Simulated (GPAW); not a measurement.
Entries from a set of simulations; values are calculated unless marked as measured.

```json
{"subject": "ZrSe2 (2H monolayer): one start, several treatments of the self-energy", "lattice_ang": [[3.6056, 0.0, 0.0], [-1.8028, 3.1226, 0.0], [0.0, 0.0, 14.8]], "atoms": [["Zr", 0.3333, 0.6667, 0.5], ["Se", 0.6667, 0.3333, 0.6128], ["Se", 0.6667, 0.3333, 0.3872]], "method": "DFT, LDA, plane waves, PAW (and 3 further levels or steps)", "program": "GPAW 26.7.0", "settings_of_one_run": "cutoff 450 eV, GPAW PAW setups 1.2.1 data release, 9×9×1 k-mesh, nbands 280", "cost": "4 runs, 14 min in all on 8 MPI ranks of Intel Xeon 6975P-C (Granite Rapids), shared host (the runs of this entry)", "notes": "The structure was relaxed with LDA. Limits: no spin-orbit coupling. Bands and cutoff are finite, so the gap is not at the basis limit. The miss can reach some tenths of an eV and take either sign; the mesh is an error of its own. The program warns of a poor linear fit in the extrapolation of some level, so the extrapolated values are rough.", "results": {"one_shot_hse06": "1.741 eV", "g0w0_extrapolated_in_the_cutoff": "2.068 eV", "one_shot_pbe0": "2.418 eV", "known_limits": "not at the basis limit; no spin-orbit coupling"}}
```

[Paths, hosts, dates, memory and timing lines, banners, echoed tables and standing remarks are left out of the program output.]

[Logs are printed without paths, hosts, clocks, repeated set-up lines and the standing remarks that a program may print on its own settings, such as how far it seeks lower states.]

[Runs of the session that timed out or met a known fault of the program may be left out.]

[Hosts, paths, dates, database ids (printed as entryN), source tags and the programs' standing remarks are cut or masked in the printed files.]
